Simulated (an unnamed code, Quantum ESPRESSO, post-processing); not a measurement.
# honeycomb BeS, 1 layer in a field-effect set-up, part 4 of 8

Aim: where the induced charge goes and how the bands change when honeycomb BeS, 1 layer is doped by a gate.

Quantum ESPRESSO 7.5; plane-wave DFT, LDA, GBRV ultrasoft pseudopotentials; geometry by the unnamed code with PAW datasets.

So far. Step 3 (Self-consistent run: neutral sheet, no gate): The run needed 15 iterations to bring the estimated error under 1e-07 Ry. Step 6 (Bands along a path: neutral sheet, no gate): Along this path the valence top lies at K and the conduction bottom at M.

## Step 7: Self-consistent run: charge -0.0207 e against a gate

gate = .true. adds a charged plate at zgate that balances tot_charge; a barrier (block_1 to block_2, block_height) keeps the electrons off it, and dipfield leaves the far side free of field. Negative tot_charge adds electrons. The total energies that the log prints beside a gate are not used here.

g1.in reads:

```
&control
  prefix = 'g1'
  outdir = './out'
  pseudo_dir = './pseudo'
  calculation = 'scf'
  tprnfor = .true.
  tefield = .true.
  dipfield = .true.
  gate = .true.
/
&system
  ibrav = 0
  nat = 2
  ntyp = 2
  ecutwfc = 40
  ecutrho = 200
  occupations = 'smearing'
  smearing = 'fd'
  degauss = 0.004
  edir = 3
  emaxpos = 0.251636
  eopreg = 0.01
  eamp = 0.0
  zgate = 0.263636
  block = .true.
  block_1 = 0.172727
  block_2 = 0.354545
  block_height = 2.0
  tot_charge = -0.0207
  nbnd = 11
/
&electrons
  conv_thr = 1e-07
  mixing_beta = 0.4
  electron_maxstep = 120
  mixing_mode = 'local-TF'
  startingpot = 'file'
/
ATOMIC_SPECIES
  S   32.0600  s_lda_v1.4.uspp.F.UPF
  Be  9.0122  be_lda_v1.4.uspp.F.UPF
CELL_PARAMETERS angstrom
  3.45753112575276 0.00000000000000 -0.00000000000000
  -1.72876556287638 2.99430978927730 0.00000000000000
  -0.00000000000000 0.00000000000000 22.00000000000000
ATOMIC_POSITIONS crystal
  S   0.666666666667 0.333333333333 0.500000003812
  Be  0.333333333333 0.666666666667 0.499999996188
K_POINTS automatic
  12 12 1 0 0 0
```

Run with:

```bash
cp -r out/g0.save out/g1.save
OMP_NUM_THREADS=1 mpirun -n 2 pw.x -nk 2 -in g1.in > g1.out
```

The program printed:

```text
[banner, memory and clock lines left out]
Program PWSCF v.7.5 starts
[citation notice left out]

[...]
Message from routine setup:
[...]
bravais-lattice index     =            0
     lattice parameter (alat)  =       6.5338  a.u.
     unit-cell volume          =    1537.0292 (a.u.)^3
     number of atoms/cell      =            2
     number of atomic types    =            2
     number of electrons       =        10.02
     number of Kohn-Sham states=           11
     kinetic-energy cutoff     =      40.0000  Ry
     charge density cutoff     =     200.0000  Ry
     scf convergence threshold =      1.0E-07
     mixing beta               =       0.4000
     number of iterations used =            8  local-TF  mixing
     Exchange-correlation=  SLA  PZ   NOGX NOGC
                           (   1   1   0   0   0   0   0)

[...]
PseudoPot. # 1 for S  read from file:
     ./pseudo/s_lda_v1.4.uspp.F.UPF
     Pseudo is Ultrasoft + core correction, Zval =  6.0
     Generated by new atomic code, or converted to UPF format
     Using radial grid of  907 points,  6 beta functions with:
                l(1) =   0
                l(2) =   0
                l(3) =   1
                l(4) =   1
                l(5) =   2
                l(6) =   2
     Q(r) pseudized with  8 coefficients,  rinner =    1.300   1.300   1.300
                                                       1.300   1.300

     PseudoPot. # 2 for Be read from file:
     ./pseudo/be_lda_v1.4.uspp.F.UPF
     Pseudo is Ultrasoft, Zval =  4.0
     Generated by new atomic code, or converted to UPF format
     Using radial grid of  769 points,  6 beta functions with:
                l(1) =   0
                l(2) =   0
                l(3) =   0
                l(4) =   1
                l(5) =   1
                l(6) =   2
     Q(r) pseudized with 10 coefficients,  rinner =    1.000   1.000   1.000
                                                       1.000   1.000

     atomic species   valence    mass     pseudopotential
     S                 6.00    32.06000     S ( 1.00)
     Be                4.00     9.01220     Be( 1.00)

      6 Sym. Ops. (no inversion) found

                                    s                        frac. trans.

      isym =  1     identity

 cryst.   s( 1) = (     1          0          0      )
                  (     0          1          0      )
                  (     0          0          1      )

 cart.    s( 1) = (  1.0000000  0.0000000  0.0000000 )
                  (  0.0000000  1.0000000  0.0000000 )
                  (  0.0000000  0.0000000  1.0000000 )

      isym =  2     120 deg rotation - cryst. axis [0,0,1]

 cryst.   s( 2) = (     0          1          0      )
                  (    -1         -1          0      )
                  (     0          0          1      )

 cart.    s( 2) = ( -0.5000000 -0.8660254  0.0000000 )
                  (  0.8660254 -0.5000000  0.0000000 )
                  (  0.0000000  0.0000000  1.0000000 )

      isym =  3     120 deg rotation - cryst. axis [0,0,-1]

 cryst.   s( 3) = (    -1         -1          0      )
                  (     1          0          0      )
                  (     0          0          1      )

 cart.    s( 3) = ( -0.5000000  0.8660254  0.0000000 )
                  ( -0.8660254 -0.5000000  0.0000000 )
                  (  0.0000000  0.0000000  1.0000000 )

      isym =  4     inv. 180 deg rotation - cart. axis [1,0,0]

 cryst.   s( 4) = (    -1          0          0      )
                  (     1          1          0      )
                  (     0          0          1      )

 cart.    s( 4) = ( -1.0000000  0.0000000  0.0000000 )
                  (  0.0000000  1.0000000  0.0000000 )
                  (  0.0000000  0.0000000  1.0000000 )

      isym =  5     inv. 180 deg rotation - cryst. axis [0,1,0]

 cryst.   s( 5) = (     1          1          0      )
                  (     0         -1          0      )
                  (     0          0          1      )

 cart.    s( 5) = (  0.5000000  0.8660254  0.0000000 )
                  (  0.8660254 -0.5000000  0.0000000 )
                  (  0.0000000  0.0000000  1.0000000 )

      isym =  6     inv. 180 deg rotation - cryst. axis [1,1,0]

 cryst.   s( 6) = (     0         -1          0      )
                  (    -1          0          0      )
                  (     0          0          1      )

 cart.    s( 6) = (  0.5000000 -0.8660254  0.0000000 )
                  ( -0.8660254 -0.5000000  0.0000000 )
                  (  0.0000000  0.0000000  1.0000000 )

[...]
number of k points=    19  Fermi-Dirac smearing, width (Ry)=  0.0040
[...]
Dense  grid:    73477 G-vectors     FFT dimensions: (  30,  30, 192)

     Smooth grid:    52541 G-vectors     FFT dimensions: (  27,  27, 180)

     Adding charged plate to compensate the charge of the system - add_gatefield
     see PRB 89, 245406 (2014), works only for 2D systems perpendicular to z
                                i.e. 3rd lattice vector is (0,0,c)

        prefactor of the potential in [Ha a.u.]:    -0.003518
               position of the gate within cell:     0.26364
         ion-gate + gate-gate contribution to the total energy:    -0.526960
                         gate-gate contribution:     0.000505

        Adding potential to prevent charge spilling into region of the gate
[...]
[...]
------------------
[...]
negative rho (up, down):  1.341E-03 0.000E+00

[...]
Dipole               -0.1449 Ry au,         -0.3684 Debye
[...]
total energy              =     -52.68819554 Ry
     estimated scf accuracy    <       0.00001114 Ry

     iteration #  6     ecut=    40.00 Ry     beta= 0.40
[...]
[...]
------------------
[...]
negative rho (up, down):  9.763E-04 0.000E+00

[...]
Dipole               -0.1458 Ry au,         -0.3705 Debye
[...]
total energy              =     -52.68819190 Ry
     estimated scf accuracy    <       0.00000908 Ry

     iteration #  7     ecut=    40.00 Ry     beta= 0.40
[...]
[...]
------------------
[...]
negative rho (up, down):  5.492E-04 0.000E+00

[...]
Dipole               -0.1587 Ry au,         -0.4033 Debye
[...]
total energy              =     -52.68818198 Ry
     estimated scf accuracy    <       0.00000463 Ry

     iteration #  8     ecut=    40.00 Ry     beta= 0.40
[...]
[...]
------------------
[...]
negative rho (up, down):  4.705E-04 0.000E+00

[...]
Dipole               -0.1592 Ry au,         -0.4046 Debye
[...]
total energy              =     -52.68818217 Ry
     estimated scf accuracy    <       0.00000128 Ry

     iteration #  9     ecut=    40.00 Ry     beta= 0.40
[...]
[...]
------------------
[...]
negative rho (up, down):  2.955E-04 0.000E+00

[...]
Dipole               -0.1616 Ry au,         -0.4107 Debye
[...]
total energy              =     -52.68818143 Ry
     estimated scf accuracy    <       0.00000048 Ry

     iteration # 10     ecut=    40.00 Ry     beta= 0.40
[...]
[...]
------------------
[...]
negative rho (up, down):  1.800E-04 0.000E+00

[...]
Dipole               -0.1621 Ry au,         -0.4119 Debye
[...]
total energy              =     -52.68818095 Ry
     estimated scf accuracy    <       0.00000012 Ry

     iteration # 11     ecut=    40.00 Ry     beta= 0.40
[...]
[...]
------------------
[...]
negative rho (up, down):  1.158E-04 0.000E+00

[...]
Dipole               -0.1619 Ry au,         -0.4115 Debye
[...]
End of self-consistent calculation

          k = 0.0000 0.0000 0.0000 (  6647 PWs)   bands (ev):

  -102.0558 -17.1860  -7.2006  -5.6344  -5.6344  -0.0515   1.3775   1.3775
     1.4039   1.7755   2.4492

     occupation numbers
     1.0000   1.0000   1.0000   1.0000   1.0000   0.0000   0.0000   0.0000
     0.0000   0.0000   0.0000

          k = 0.0000 0.0962 0.0000 (  6645 PWs)   bands (ev):

  -102.0558 -17.1310  -7.1172  -5.9945  -5.7637   0.1209   1.2492   1.5936
     1.7013   1.9412   2.6181

     occupation numbers
     1.0000   1.0000   1.0000   1.0000   1.0000   0.0000   0.0000   0.0000
     0.0000   0.0000   0.0000

[...]
the Fermi energy is    -0.8759 ev

!    total energy              =     -52.68818078 Ry
     estimated scf accuracy    <       0.00000005 Ry
     smearing contrib. (-TS)   =      -0.00029997 Ry
     internal energy E=F+TS    =     -52.68788081 Ry

     The total energy is F=E-TS. E is the sum of the following terms:
     one-electron contribution =    -215.88227327 Ry
     hartree contribution      =     104.03106004 Ry
     xc contribution           =     -13.20481562 Ry
     ewald contribution        =      72.89489420 Ry
     electric field correction =       0.00021429 Ry
     gate field correction     =      -0.52696044 Ry

     convergence has been achieved in  11 iterations

     negative rho (up, down):  1.158E-04 0.000E+00

     Forces acting on atoms (cartesian axes, Ry/au):

     atom    1 type  1   force =     0.00000000    0.00000000   -0.00135238
     atom    2 type  2   force =     0.00000000    0.00000000    0.00135238
     The non-local contrib.  to forces
     atom    1 type  1   force =     0.00000000    0.00000000   -0.00513765
     atom    2 type  2   force =     0.00000000    0.00000000    0.00086617
     The ionic contribution  to forces
     atom    1 type  1   force =    -0.00000000    0.00000000    0.00000114
     atom    2 type  2   force =     0.00000000   -0.00000000   -0.00000114
     The local contribution  to forces
     atom    1 type  1   force =    -0.00000000    0.00000000   -0.03431924
     atom    2 type  2   force =     0.00000000   -0.00000000   -0.02466651
     The core correction contribution to forces
     atom    1 type  1   force =     0.00000000   -0.00000000    0.00022750
     atom    2 type  2   force =     0.00000000    0.00000000    0.00000000
     The Hubbard contrib.    to forces
     atom    1 type  1   force =     0.00000000    0.00000000    0.00000000
     atom    2 type  2   force =     0.00000000    0.00000000    0.00000000
     The SCF correction term to forces
     atom    1 type  1   force =    -0.00000000   -0.00000003    0.00009995
     atom    2 type  2   force =    -0.00000000    0.00000000    0.00009212

     Gate contribution to forces:
     atom    1 type  1   force =     0.00000000    0.00000000    0.02225900
     atom    2 type  2   force =     0.00000000    0.00000000    0.01483933

     Total force =     0.001913     Total SCF correction =     0.000136

[...]
```

Read from the output:

```
Fermi energy : -0.8759 eV
```

The run needed 11 iterations to bring the estimated error under 1e-07 Ry.

## Step 8: Valence density

g1.rho.in reads:

```
&inputpp
  prefix = 'g1'
  outdir = './out'
  filplot = 'g1.rho.dat'
  plot_num = 0
/
```

Run with:

```bash
OMP_NUM_THREADS=1 mpirun -n 2 pp.x -in g1.rho.in > g1.rho.out
```

Numbers from this step:

```
electrons by integration : 10.02 e
```

The density integrates to 10.021 electrons, as the 10.02 of the input ask.

## Step 9: Electrostatic potential

The potential should show the barrier, the kink at the plate, the step of the dipole correction and a flat far side.

g1.pot.in reads:

```
&inputpp
  prefix = 'g1'
  outdir = './out'
  filplot = 'g1.pot.dat'
  plot_num = 11
/
```

Run with:

```bash
OMP_NUM_THREADS=1 mpirun -n 2 pp.x -in g1.pot.in > g1.pot.out
```

The program printed:

```text
[banner, memory and clock lines left out]
Program POST-PROC v.7.5 starts
[citation notice left out]

[...]
./out/g1.save/

[...]
negative rho (up, down):  1.158E-04 0.000E+00

     Adding external electric field

     Computed dipole along edir(3) :
        Dipole               -0.1619 Ry au,         -0.4115 Debye
        Dipole field         -0.0013 Ry au,

        Potential amp.        0.1090 Ry
        Total length         41.1582 bohr

     Calling punch_plot, plot_num =  11

     Adding external electric field

     Computed dipole along edir(3) :
        Dipole               -0.1619 Ry au,         -0.4115 Debye
        Dipole field         -0.0013 Ry au,

        Potential amp.        0.1090 Ry
        Total length         41.1582 bohr

     Writing data to file  g1.pot.dat
     Message from routine chdens:
     namelist plot not found or invalid, exiting
```

Electrostatic potential energy of an electron, with the sawtooth; zero at the Fermi level. Potential energy, planar mean against z:

```tsv
z (Å)	potential energy, planar mean (eV)
0.0	2.47
0.5	2.47
1.0	2.47
1.5	2.47
2.0	2.47
2.5	2.47
3.0	2.47
3.5	2.47
4.0	27.2
4.5	29.7
5.0	29.7
5.5	29.7
6.0	28.3
6.5	28.4
7.0	28.6
7.5	28.8
8.0	1.77
8.5	1.93
9.0	1.99
9.5	1.63
10.0	-0.583
10.5	-9.64
11.0	-18.6
11.5	-9.63
12.0	-0.521
12.5	1.80
13.0	2.32
13.5	2.44
14.0	2.46
14.5	2.47
15.0	2.47
15.5	2.47
16.0	2.47
16.5	2.47
17.0	2.47
17.5	2.47
18.0	2.47
18.5	2.47
19.0	2.47
19.5	2.47
20.0	2.47
20.5	2.47
21.0	2.47
21.5	2.47
```

## Step 10: Induced charge

Planar mean against z:

```tsv
z (Å)	planar mean (e/Å³)
5	-3.4e-8
6	-7.3e-7
7	-1.5e-5
8	-3.9e-5
9	4.9e-4
10	0.00163
11	-4.3e-4
12	1.1e-4
13	2.6e-5
14	4.3e-6
15	4.8e-7
16	2.8e-8
```

The running integral, electrons below z by z:

z (Å), running integral, electrons below z (e/Å²) and a bar from the least value:
```
      5.5    0.00000 #
      6.0    0.00000 #
      6.5    0.00000 #
      7.0   -0.00001 #
      7.5   -0.00002 
      8.0   -0.00005 
      8.5   -0.00003 
      9.0    0.00013 ###
      9.5    0.00056 #########
     10.0    0.00131 ####################
     10.5    0.00193 #############################
     11.0    0.00190 #############################
     11.5    0.00187 ############################
     12.0    0.00193 #############################
     12.5    0.00197 ##############################
     13.0    0.00199 ##############################
     13.5    0.00199 ##############################
     14.0    0.00200 ##############################
     14.5    0.00200 ##############################
     15.0    0.00200 ##############################
     15.5    0.00200 ##############################
     16.0    0.00200 ##############################
     16.5    0.00200 ##############################
     17.0    0.00200 ##############################
     17.5    0.00200 ##############################
     18.0    0.00200 ##############################
     18.5    0.00200 ##############################
     19.0    0.00200 ##############################
     19.5    0.00200 ##############################
     20.0    0.00200 ##############################
     20.5    0.00200 ##############################
     21.0    0.00200 ##############################
     21.5    0.00200 ##############################
```

(Continued in part 5 of 8.)

[Logs are printed without paths, hosts, clocks, repeated set-up lines and the standing remarks that a program may print on its own settings, such as how far it seeks lower states.]

[Hosts, paths, dates, database ids (printed as entryN), source tags and the programs' standing remarks are cut or masked in the printed files.]

[Maps of the electrostatic potential energy from the unnamed code leave out the sawtooth potential of an applied field or a dipole correction, so their vacuum need not be flat; planar profiles and work functions include it.]
